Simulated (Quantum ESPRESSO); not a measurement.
# 1T-HfTe2, 1 layer, stepped through biaxial strain, part 3 of 6

Aim: how the results for 1T-HfTe2, 1 layer change with biaxial strain.

Quantum ESPRESSO 7.5; plane-wave DFT, PBE, GBRV ultrasoft pseudopotentials.

So far. Step 3 (Relaxation with pw.x, -4 %): The relaxation lowers the energy by 18 meV an atom. Step 4 (SCF with pw.x, -4 %): By band count these two levels touch or overlap: there is no gap, and they are no band edges.

## Step 5: Electrostatic potential, -4 %

plot_num = 11 writes the bare and Hartree potential, from which vacuum levels or, in a crystal, the mean potential are read.

The input, m0.pot.in:

```
&inputpp
  prefix = 'm0.scf'
  outdir = './out'
  filplot = 'm0.pot.dat'
  plot_num = 11
/
```

Launch:

```
$ OMP_NUM_THREADS=1 mpirun -n 4 pp.x -in m0.pot.in > m0.pot.out
```

Output:

```text
[banner, memory and clock lines left out]
Program POST-PROC v.7.5 starts

          URL

     ./out/m0.scf.save/

     IMPORTANT: XC functional enforced from input :
     Exchange-correlation= PBE
                           (   1   4   3   4   0   0   0)
     Any further DFT definition will be discarded
     Please, verify this is what you really want

     Check: negative core charge=   -0.000010

     negative rho (up, down):  1.131E-01 0.000E+00

     Calling punch_plot, plot_num =  11
     Writing data to file  m0.pot.dat
     Message from routine chdens:
     namelist plot not found or invalid, exiting
```

The job ended after 1.1 s (4 MPI ranks of Arm Neoverse V1, shared host; peak memory 0.15 GiB; 4.1 s of CPU time).

Numbers from this step:

* work function of the upper face: 4.671 eV
* slope of the potential above: 1.61e-4 eV/Å
* upper vacuum line continued to the top atoms, over the Fermi level: 4.671 eV
* work function of the lower face: 4.671 eV
* slope of the potential below: -9.57e-5 eV/Å
* lower vacuum line continued to the bottom atoms, over the Fermi level: 4.671 eV

Electrostatic potential energy of an electron; zero at the Fermi level. The potential energy, planar mean by z:

| z (Å) | potential energy, planar mean (eV) |
| --- | --- |
| 0 | 4.67 |
| 1 | 4.67 |
| 2 | 4.67 |
| 3 | 4.67 |
| 4 | 4.67 |
| 5 | 4.63 |
| 6 | 3.98 |
| 7 | 7.93 |
| 8 | 10.3 |
| 9 | -5.09 |
| 10 | -4.59 |
| 11 | 16.3 |
| 12 | 2.87 |
| 13 | 4.28 |
| 14 | 4.65 |
| 15 | 4.67 |
| 16 | 4.67 |
| 17 | 4.67 |
| 18 | 4.67 |

## Step 6: Bands along a path, -4 %

Bands along a path place the edges.

The input, m0.bands.in:

```
&control
  prefix = 'm0.bands'
  outdir = './out'
  pseudo_dir = './pseudo'
  calculation = 'bands'
/
&system
  ibrav = 0
  nat = 3
  ntyp = 2
  ecutwfc = 40
  ecutrho = 200
  occupations = 'smearing'
  smearing = 'fd'
  degauss = 0.002
  nbnd = 18
/
&electrons
  conv_thr = 1e-07
  mixing_beta = 0.4
  electron_maxstep = 120
  mixing_mode = 'plain'
/
ATOMIC_SPECIES
  Te  127.6000  te_pbe_v1.uspp.F.UPF
  Hf  178.4900  hf_pbe_v1.uspp.F.UPF
CELL_PARAMETERS angstrom
  3.82730872800000 0.00000000000000 0.00000000000000
  -1.91365436352000 3.31454658624000 0.00000000000000
  0.00000000000000 0.00000000000000 18.79314733000000
ATOMIC_POSITIONS crystal
  Te  0.666666666700 0.333333333300 0.402169896800
  Hf  0.000000000000 0.000000000000 0.500000000000
  Te  0.333333333300 0.666666666700 0.597830103200
K_POINTS crystal_b
4
  0.0000000000 0.0000000000 0.0000000000 12
  0.5000000000 0.0000000000 0.0000000000 12
  0.3333333333 0.3333333333 0.0000000000 12
  0.0000000000 0.0000000000 0.0000000000 1
```

Launch:

```
$ cp -r out/m0.scf.save out/m0.bands.save
$ cp out/m0.scf.xml out/m0.bands.xml
$ OMP_NUM_THREADS=1 mpirun -n 4 pw.x -nk 4 -in m0.bands.in > m0.bands.out
```

Output:

```text
[banner, memory and clock lines left out]
Program PWSCF v.7.5 starts

          URL

     Atomic positions and unit cell read from directory:
     ./out/m0.bands.save/

     Message from routine setup:
     using ibrav=0 with symmetry is DISCOURAGED, use correct ibrav instead

     G-vector sticks info

     bravais-lattice index     =            0
     lattice parameter (alat)  =       7.2326  a.u.
     unit-cell volume          =    1608.8433 (a.u.)^3
     number of atoms/cell      =            3
     number of atomic types    =            2
     number of electrons       =        24.00
     number of Kohn-Sham states=           18
     kinetic-energy cutoff     =      40.0000  Ry
     charge density cutoff     =     200.0000  Ry
     Exchange-correlation= SLA  PW   PBE  PBE
                           (   1   4   3   4   0   0   0)

     celldm(1)=   7.232565  celldm(2)=   0.000000  celldm(3)=   0.000000
     celldm(4)=   0.000000  celldm(5)=   0.000000  celldm(6)=   0.000000

     crystal axes: (cart. coord. in units of alat)
               a(1) = (   1.000000   0.000000   0.000000 )
               a(2) = (  -0.500000   0.866025   0.000000 )
               a(3) = (   0.000000   0.000000   4.910277 )

     reciprocal axes: (cart. coord. in units 2 pi/alat)
               b(1) = (  1.000000  0.577350 -0.000000 )
               b(2) = (  0.000000  1.154701  0.000000 )
               b(3) = (  0.000000 -0.000000  0.203654 )

     PseudoPot. # 1 for Te read from file:
     ./pseudo/te_pbe_v1.uspp.F.UPF
     Pseudo is Ultrasoft + core correction, Zval =  6.0
     Generated by new atomic code, or converted to UPF format
     Using radial grid of  891 points,  5 beta functions with:
                l(1) =   0
                l(2) =   0
                l(3) =   1
                l(4) =   1
                l(5) =   2
     Q(r) pseudized with  6 coefficients,  rinner =    1.800   1.800   1.800
                                                       1.800   1.800

     PseudoPot. # 2 for Hf read from file:
     ./pseudo/hf_pbe_v1.uspp.F.UPF
     Pseudo is Ultrasoft + core correction, Zval = 12.0
     Generated by new atomic code, or converted to UPF format
     Using radial grid of  921 points,  8 beta functions with:
                l(1) =   0
                l(2) =   0
                l(3) =   0
                l(4) =   1
                l(5) =   1
                l(6) =   2
                l(7) =   2
                l(8) =   3
     Q(r) pseudized with  6 coefficients,  rinner =    1.200   1.200   1.200
                                                       1.200   1.200   1.200
                                                       1.200

     atomic species   valence    mass     pseudopotential
     Te                6.00   127.60000     Te( 1.00)
     Hf               12.00   178.49000     Hf( 1.00)

     12 Sym. Ops., with inversion, found

   Cartesian axes

     site n.     atom                  positions (alat units)
         1        Te     tau(   1) = (   0.5000000   0.2886751   1.9747657  )
         2        Hf     tau(   2) = (   0.0000000   0.0000000   2.4551387  )
         3        Te     tau(   3) = (   0.0000000   0.5773503   2.9355116  )

     number of k points=    37  Fermi-Dirac smearing, width (Ry)=  0.0020
                       cart. coord. in units 2pi/alat
        k(    1) = (   0.0000000   0.0000000   0.0000000), wk =   0.0540541
        k(    2) = (   0.0416667   0.0240563   0.0000000), wk =   0.0540541
        k(    3) = (   0.0833333   0.0481125   0.0000000), wk =   0.0540541
        k(    4) = (   0.1250000   0.0721688   0.0000000), wk =   0.0540541
        k(    5) = (   0.1666667   0.0962250   0.0000000), wk =   0.0540541
        k(    6) = (   0.2083333   0.1202813   0.0000000), wk =   0.0540541
        k(    7) = (   0.2500000   0.1443376   0.0000000), wk =   0.0540541
        k(    8) = (   0.2916667   0.1683938   0.0000000), wk =   0.0540541
        k(    9) = (   0.3333333   0.1924501   0.0000000), wk =   0.0540541
        k(   10) = (   0.3750000   0.2165064   0.0000000), wk =   0.0540541
        k(   11) = (   0.4166667   0.2405626   0.0000000), wk =   0.0540541
        k(   12) = (   0.4583333   0.2646189   0.0000000), wk =   0.0540541
        k(   13) = (   0.5000000   0.2886751   0.0000000), wk =   0.0540541
        k(   14) = (   0.4861111   0.3127314   0.0000000), wk =   0.0540541
        k(   15) = (   0.4722222   0.3367877   0.0000000), wk =   0.0540541
        k(   16) = (   0.4583333   0.3608439   0.0000000), wk =   0.0540541
        k(   17) = (   0.4444444   0.3849002   0.0000000), wk =   0.0540541
        k(   18) = (   0.4305556   0.4089564   0.0000000), wk =   0.0540541
        k(   19) = (   0.4166667   0.4330127   0.0000000), wk =   0.0540541
        k(   20) = (   0.4027778   0.4570690   0.0000000), wk =   0.0540541
        k(   21) = (   0.3888889   0.4811252   0.0000000), wk =   0.0540541
        k(   22) = (   0.3750000   0.5051815   0.0000000), wk =   0.0540541
        k(   23) = (   0.3611111   0.5292377   0.0000000), wk =   0.0540541
        k(   24) = (   0.3472222   0.5532940   0.0000000), wk =   0.0540541
        k(   25) = (   0.3333333   0.5773503   0.0000000), wk =   0.0540541
        k(   26) = (   0.3055556   0.5292377   0.0000000), wk =   0.0540541
        k(   27) = (   0.2777778   0.4811252   0.0000000), wk =   0.0540541
        k(   28) = (   0.2500000   0.4330127   0.0000000), wk =   0.0540541
        k(   29) = (   0.2222222   0.3849002   0.0000000), wk =   0.0540541
        k(   30) = (   0.1944444   0.3367877   0.0000000), wk =   0.0540541
        k(   31) = (   0.1666667   0.2886751   0.0000000), wk =   0.0540541
        k(   32) = (   0.1388889   0.2405626   0.0000000), wk =   0.0540541
        k(   33) = (   0.1111111   0.1924501   0.0000000), wk =   0.0540541
        k(   34) = (   0.0833333   0.1443376   0.0000000), wk =   0.0540541
        k(   35) = (   0.0555556   0.0962250   0.0000000), wk =   0.0540541
        k(   36) = (   0.0277778   0.0481125   0.0000000), wk =   0.0540541
        k(   37) = (   0.0000000   0.0000000   0.0000000), wk =   0.0540541

     Dense  grid:    76815 G-vectors     FFT dimensions: (  36,  36, 160)

     Smooth grid:    55133 G-vectors     FFT dimensions: (  30,  30, 144)

     Check: negative core charge=   -0.000010

     The potential is recalculated from file :
     ./out/m0.bands.save/charge-density

     negative rho (up, down):  1.131E-01 0.000E+00
     Starting wfcs are   21 randomized atomic wfcs

     Band Structure Calculation
     Davidson diagonalization with overlap

     ethr =  4.17E-10,  avg # of iterations = 45.6

     End of band structure calculation

[...]
-1.5356  -1.2030  -0.0594   0.4045   1.0292   1.6200   1.7282   3.6994
     3.8619   4.2602

          k = 0.1250 0.0722 0.0000 (  6909 PWs)   bands (ev):

   -62.5678 -31.1879 -31.1767 -31.1718 -11.8241 -10.9851  -4.4133  -2.3787
    -1.5183  -1.1113  -0.6739   0.1322   0.9694   1.7632   1.9830   3.5860
     3.8570   4.2836

          k = 0.1667 0.0962 0.0000 (  6893 PWs)   bands (ev):

   -62.5675 -31.1981 -31.1792 -31.1696 -11.6920 -10.9259  -4.2562  -2.6515
    -1.5076  -1.3730  -1.0221  -0.1090   0.8567   1.8908   2.1986   3.4194
     4.0359   4.2608

          k = 0.2083 0.1203 0.0000 (  6877 PWs)   bands (ev):

   -62.5671 -31.2101 -31.1819 -31.1671 -11.5302 -10.8541  -4.0728  -2.9105
    -1.9812  -1.5149  -1.0753  -0.3045   0.6942   2.0253   2.3703   3.3927
     4.2537   4.2782

          k = 0.2500 0.1443 0.0000 (  6835 PWs)   bands (ev):

   -62.5668 -31.2227 -31.1848 -31.1643 -11.3457 -10.7726  -3.8984  -3.1441
    -2.5388  -1.5496  -1.1812  -0.4462   0.5108   2.1814   2.5091   3.5016
     4.3293   4.5108

          k = 0.2917 0.1684 0.0000 (  6847 PWs)   bands (ev):

   -62.5664 -31.2356 -31.1879 -31.1616 -11.1490 -10.6843  -3.8570  -3.3160
    -2.9333  -1.6110  -1.3373  -0.5365   0.3428   2.3660   2.6325   3.7122
     4.3968   4.8035

          k = 0.3333 0.1925 0.0000 (  6852 PWs)   bands (ev):

   -62.5661 -31.2475 -31.1907 -31.1591 -10.9552 -10.5914  -4.0999  -3.4466
    -2.9889  -1.6875  -1.5147  -0.5883   0.2107   2.5797   2.7536   3.9762
     4.4639   4.5311

          k = 0.3750 0.2165 0.0000 (  6864 PWs)   bands (ev):

   -62.5658 -31.2577 -31.1931 -31.1569 -10.7862 -10.4939  -4.4512  -3.5811
    -2.8435  -1.7633  -1.6717  -0.6165   0.1157   2.8173   2.8736   3.9823
     4.4201   4.5200

          k = 0.4167 0.2406 0.0000 (  6864 PWs)   bands (ev):

   -62.5656 -31.2655 -31.1949 -31.1552 -10.6643 -10.3954  -4.7585  -3.6780
    -2.7061  -1.8254  -1.7679  -0.6318   0.0518   2.9815   3.0644   3.6563
     4.5607   4.6471

          k = 0.4583 0.2646 0.0000 (  6874 PWs)   bands (ev):

   -62.5654 -31.2703 -31.1962 -31.1542 -10.5959 -10.3165  -4.9626  -3.7345
    -2.6358  -1.8656  -1.7948  -0.6396   0.0140   3.0585   3.2643   3.4473
     4.4675   4.5849

          k = 0.5000 0.2887 0.0000 (  6908 PWs)   bands (ev):

   -62.5654 -31.2721 -31.1966 -31.1539 -10.5744 -10.2860  -5.0339  -3.7530
    -2.6187  -1.8794  -1.7937  -0.6421   0.0011   3.0867   3.2768   3.4602
     4.3442   4.5930

          k = 0.4861 0.3127 0.0000 (  6888 PWs)   bands (ev):

   -62.5654 -31.2718 -31.1970 -31.1538 -10.5706 -10.2853  -5.0254  -3.7503
    -2.6141  -1.9126  -1.7762  -0.7589   0.0967   3.0757   3.2821   3.4668
     4.3574   4.5422

          k = 0.4722 0.3368 0.0000 (  6868 PWs)   bands (ev):

   -62.5653 -31.2711 -31.1984 -31.1537 -10.5592 -10.2831  -5.0002  -3.7422
    -2.6010  -1.9793  -1.7562  -1.0078   0.2846   3.0471   3.2793   3.5020
     4.2855   4.5486

          k = 0.4583 0.3608 0.0000 (  6870 PWs)   bands (ev):

   -62.5653 -31.2699 -31.2007 -31.1535 -10.5406 -10.2796  -4.9584  -3.7293
    -2.5807  -2.0584  -1.7519  -1.3003   0.4843   3.0102   3.2426   3.5828
     4.1117   4.6853

          k = 0.4444 0.3849 0.0000 (  6882 PWs)   bands (ev):

   -62.5653 -31.2682 -31.2038 -31.1533 -10.5156 -10.2751  -4.9004  -3.7122
    -2.5568  -2.1431  -1.7664  -1.6047   0.6771   2.9702   3.1732   3.6964
     3.9370   4.8735

          k = 0.4306 0.4090 0.0000 (  6890 PWs)   bands (ev):

   -62.5653 -31.2661 -31.2077 -31.1530 -10.4852 -10.2700  -4.8269  -3.6919
    -2.5391  -2.2284  -1.8994  -1.7987   0.8618   2.9247   3.0787   3.7939
     3.8237   5.0917

          k = 0.4167 0.4330 0.0000 (  6886 PWs)   bands (ev):

   -62.5652 -31.2636 -31.2121 -31.1527 -10.4505 -10.2649  -4.7389  -3.6701
    -2.5624  -2.3101  -2.1428  -1.8459   1.0416   2.8644   2.9649   3.7018
     3.9510   5.3299

          k = 0.4028 0.4571 0.0000 (  6874 PWs)   bands (ev):

   -62.5652 -31.2608 -31.2169 -31.1523 -10.4133 -10.2602  -4.6376  -3.6484
    -2.7054  -2.3839  -2.2512  -1.9035   1.2206   2.7816   2.8367   3.6715
     4.0701   5.5817

          k = 0.3889 0.4811 0.0000 (  6870 PWs)   bands (ev):

   -62.5651 -31.2575 -31.2221 -31.1520 -10.3754 -10.2565  -4.5250  -3.6291
    -2.9378  -2.4465  -2.2509  -1.9663   1.4022   2.6789   2.6990   3.7002
     4.1756   5.3931

          k = 0.3750 0.5052 0.0000 (  6880 PWs)   bands (ev):

   -62.5651 -31.2540 -31.2274 -31.1517 -10.3391 -10.2547  -4.4046  -3.6143
    -3.1776  -2.4947  -2.2199  -2.0281   1.5889   2.5578   2.5657   3.7764
     4.2619   5.1688

          k = 0.3611 0.5292 0.0000 (  6862 PWs)   bands (ev):

   -62.5650 -31.2502 -31.2324 -31.1515 -10.3071 -10.2553  -4.2841  -3.6056
    -3.3908  -2.5274  -2.1850  -2.0824   1.7820   2.4193   2.4508   3.8879
     4.3158   4.9576

          k = 0.3472 0.5533 0.0000 (  6859 PWs)   bands (ev):

   -62.5650 -31.2462 -31.2374 -31.1513 -10.2819 -10.2590  -4.1819  -3.6037
    -3.5493  -2.5449  -2.1567  -2.1225   1.9791   2.2918   2.3401   4.0252
     4.3008   4.8076

          k = 0.3333 0.5774 0.0000 (  6855 PWs)   bands (ev):

   -62.5650 -31.2419 -31.2419 -31.1512 -10.2665 -10.2665  -4.1388  -3.6077
    -3.6077  -2.5500  -2.1416  -2.1416   2.1237   2.2364   2.2364   4.1811
     4.1811   4.7624

          k = 0.3056 0.5292 0.0000 (  6847 PWs)   bands (ev):

   -62.5651 -31.2491 -31.2332 -31.1515 -10.2949 -10.2754  -4.2345  -3.6245
    -3.4082  -2.5339  -2.1697  -2.0998   1.9702   2.0547   2.6270   3.8013
     4.5213   4.8373

          k = 0.2778 0.4811 0.0000 (  6853 PWs)   bands (ev):

   -62.5652 -31.2531 -31.2242 -31.1524 -10.3491 -10.3430  -4.2950  -3.6331
    -3.0594  -2.4800  -2.2903  -1.9573   1.8466   1.9075   3.0072   3.4618
     4.8337   4.9629

          k = 0.2500 0.4330 0.0000 (  6855 PWs)   bands (ev):

   -62.5654 -31.2532 -31.2155 -31.1538 -10.4897 -10.4108  -4.2154  -3.6129
    -2.6812  -2.4933  -2.3682  -1.7472   1.7351   1.7923   3.1458   3.3594
     4.9493   5.1306

          k = 0.2222 0.3849 0.0000 (  6875 PWs)   bands (ev):

   -62.5657 -31.2492 -31.2071 -31.1560 -10.6850 -10.4954  -4.0047  -3.5497
    -2.7398  -2.3094  -2.1883  -1.5004   1.5835   1.7086   3.1194   3.3529
     4.7729   5.3546

          k = 0.1944 0.3368 0.0000 (  6871 PWs)   bands (ev):

   -62.5660 -31.2413 -31.1995 -31.1586 -10.9142 -10.5916  -3.7475  -3.4362
    -2.9272  -1.9772  -1.9439  -1.2426   1.4032   1.6630   3.1002   3.2689
     4.4786   5.1532

          k = 0.1667 0.2887 0.0000 (  6875 PWs)   bands (ev):

   -62.5664 -31.2304 -31.1927 -31.1617 -11.1546 -10.6928  -3.7084  -3.2699
    -2.7885  -1.7122  -1.6522  -0.9961   1.2448   1.6680   2.8379   3.4126
     4.1652   4.7788

          k = 0.1389 0.2406 0.0000 (  6879 PWs)   bands (ev):

   -62.5669 -31.2176 -31.1868 -31.1649 -11.3865 -10.7921  -3.9068  -3.0533
    -2.3128  -1.5279  -1.3542  -0.7648   1.1412   1.7293   2.5373   3.6220
     3.8736   4.4456

          k = 0.1111 0.1925 0.0000 (  6869 PWs)   bands (ev):

   -62.5673 -31.2043 -31.1819 -31.1680 -11.5944 -10.8828  -4.1397  -2.7927
    -1.7695  -1.3638  -1.1395  -0.4990   1.0918   1.8141   2.2556   3.6611
     3.8520   4.1652

          k = 0.0833 0.1443 0.0000 (  6891 PWs)   bands (ev):

   -62.5676 -31.1921 -31.1781 -31.1708 -11.7668 -10.9594  -4.3441  -2.4985
    -1.5488  -1.0840  -0.8819  -0.1475   1.0744   1.8287   2.0022   3.6221
     3.9212   4.0896

          k = 0.0556 0.0962 0.0000 (  6903 PWs)   bands (ev):

   -62.5679 -31.1821 -31.1755 -31.1730 -11.8953 -11.0172  -4.4993  -2.1855
    -1.5353  -1.1634  -0.2135   0.2495   1.0664   1.6990   1.7609   3.7435
     3.8028   4.2646

          k = 0.0278 0.0481 0.0000 (  6913 PWs)   bands (ev):

   -62.5681 -31.1756 -31.1743 -31.1738 -11.9745 -11.0532  -4.5957  -1.8733
    -1.5483  -1.3372   0.4244   0.6287   1.0513   1.4672   1.4965   3.6123
     4.0428   4.2610

          k = 0.0000 0.0000 0.0000 (  6893 PWs)   bands (ev):

   -62.5682 -31.1748 -31.1733 -31.1733 -12.0013 -11.0654  -4.6284  -1.6090
    -1.5551  -1.5551   0.8489   0.8489   0.9728   1.2944   1.2944   3.5596
     4.0649   4.4074

     XML data file, pseudopotentials, collected wavefunctions

                                        0.00s GPU  (     531 calls)
```

Elapsed: 18 s, on 4 MPI ranks; peak memory 0.36 GiB.

Numbers from this step:

| Property | Result |
| --- | --- |
| valence top, on the run's zero | 0.8489 eV |
| conduction bottom, on the run's zero | 0.001146 eV |

Band numbers count within the set of bands kept for display. The electronic bands at the labelled points (eV, zero at the Fermi level; # counts the bands kept):

| point | #3 | #4 | #5 | #6 | #7 | #8 | #9 | #10 |
| --- | --- | --- | --- | --- | --- | --- | --- | --- |
| Γ | -1.65 | -1.65 | 0.75 | 0.75 | 0.88 | 1.20 | 1.20 | 3.46 |
| halfway | -2.64 | -1.65 | -1.28 | -0.54 | 0.41 | 2.09 | 2.41 | 3.41 |
| M | -2.71 | -1.98 | -1.89 | -0.74 | -0.10 | 2.99 | 3.18 | 3.36 |
| halfway | -2.66 | -2.41 | -2.24 | -1.94 | 0.95 | 2.77 | 2.87 | 3.61 |
| K | -3.70 | -2.65 | -2.24 | -2.24 | 2.03 | 2.14 | 2.14 | 4.08 |
| halfway | -2.88 | -1.81 | -1.75 | -1.09 | 1.15 | 1.57 | 2.74 | 3.32 |
| Γ | -1.65 | -1.65 | 0.75 | 0.75 | 0.88 | 1.20 | 1.20 | 3.46 |

By band count these two levels touch or overlap: there is no gap, and they are no band edges.

(Part 3 of 6 ends here.)

[Logs are printed without paths, hosts, clocks, repeated set-up lines and the standing remarks that a program may print on its own settings, such as how far it seeks lower states.]

[Hosts, paths, dates, database ids (printed as entryN), source tags and the programs' standing remarks are cut or masked in the printed files.]

[Maps of the electrostatic potential energy from the unnamed code leave out the sawtooth potential of an applied field or a dipole correction, so their vacuum need not be flat; planar profiles and work functions include it.]
